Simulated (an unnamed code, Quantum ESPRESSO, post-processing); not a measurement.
Computed results, one entry a study.

### Ballistic transmission: vacuum gap of 5.0 Å between two Au(100) faces

The cell holds 12 atoms: 12 Au. Cell: a = 2.949 Å, b = 2.949 Å, c = 27.935 Å, α = 90.0°, β = 90.0°, γ = 90.0°. It derives from Au. Regions: left lead, 6 atoms (6 Au); right lead, 6 atoms (6 Au). The structure is stacked along c, and the current runs across the ab planes.

| Item | Value |
| --- | --- |
| method | plane-wave DFT, PBE, JTH PAW pseudopotentials (and 3 further levels or steps) |
| program | Quantum ESPRESSO 7.5, the unnamed code and post-processing |
| settings of one run | cutoff 45 Ry, smearing, Marzari-Vanderbilt smearing, smearing width 0.01 Ry, SCF threshold 1.00e-7 Ry, jth-pbe-2.0 potentials, 8×8×1 k-mesh, mpi ranks 4, pools 4, omp threads 1 |
| notes | Points with over 2.5 times the mean carry 51 % of T, so the mean leans on few points, and the mesh was not tested. The geometry is as built, not relaxed, and the leads are short. Semilocal functionals lack the image potential in a vacuum gap. Spin-orbit coupling is left out; depending on the atoms that carry the levels of interest, it can split and shift them by tenths of an eV to an eV or more. |
| conductance from T at the Fermi level, a cell (G₀ = 2e²/h) | 0.0312 G₀ |
| conductance per area | 27.8 S/μm² |
| lead channels per spin | 0.92 |
| the same conductance by the unnamed code | 0.0324 G₀ |

The junction conducts 0.0312 G₀ a cell at the Fermi level (PBE, JTH PAW). At the Fermi level the junction passes 3.4 % of what the leads offer.

Measured cost of this study's runs, whether or not they are used above (PBE, Au, 12 atoms), on shared hosts:

| program | run | k-mesh | cutoff | hardware | wall time |
| --- | --- | --- | --- | --- | --- |
| unnamed code | SCF and transmission | 8×8×1 | 420 eV | 4 threads of Intel Xeon 6975P-C (Granite Rapids) | 11 s |

Each time is that of one step. Some steps read the files of earlier runs, which need not all be listed here.

[Hosts, paths, dates, database ids (printed as entryN), source tags and the programs' standing remarks are cut or masked in the printed files.]

[Maps of the electrostatic potential energy from the unnamed code leave out the sawtooth potential of an applied field or a dipole correction, so their vacuum need not be flat; planar profiles and work functions include it.]
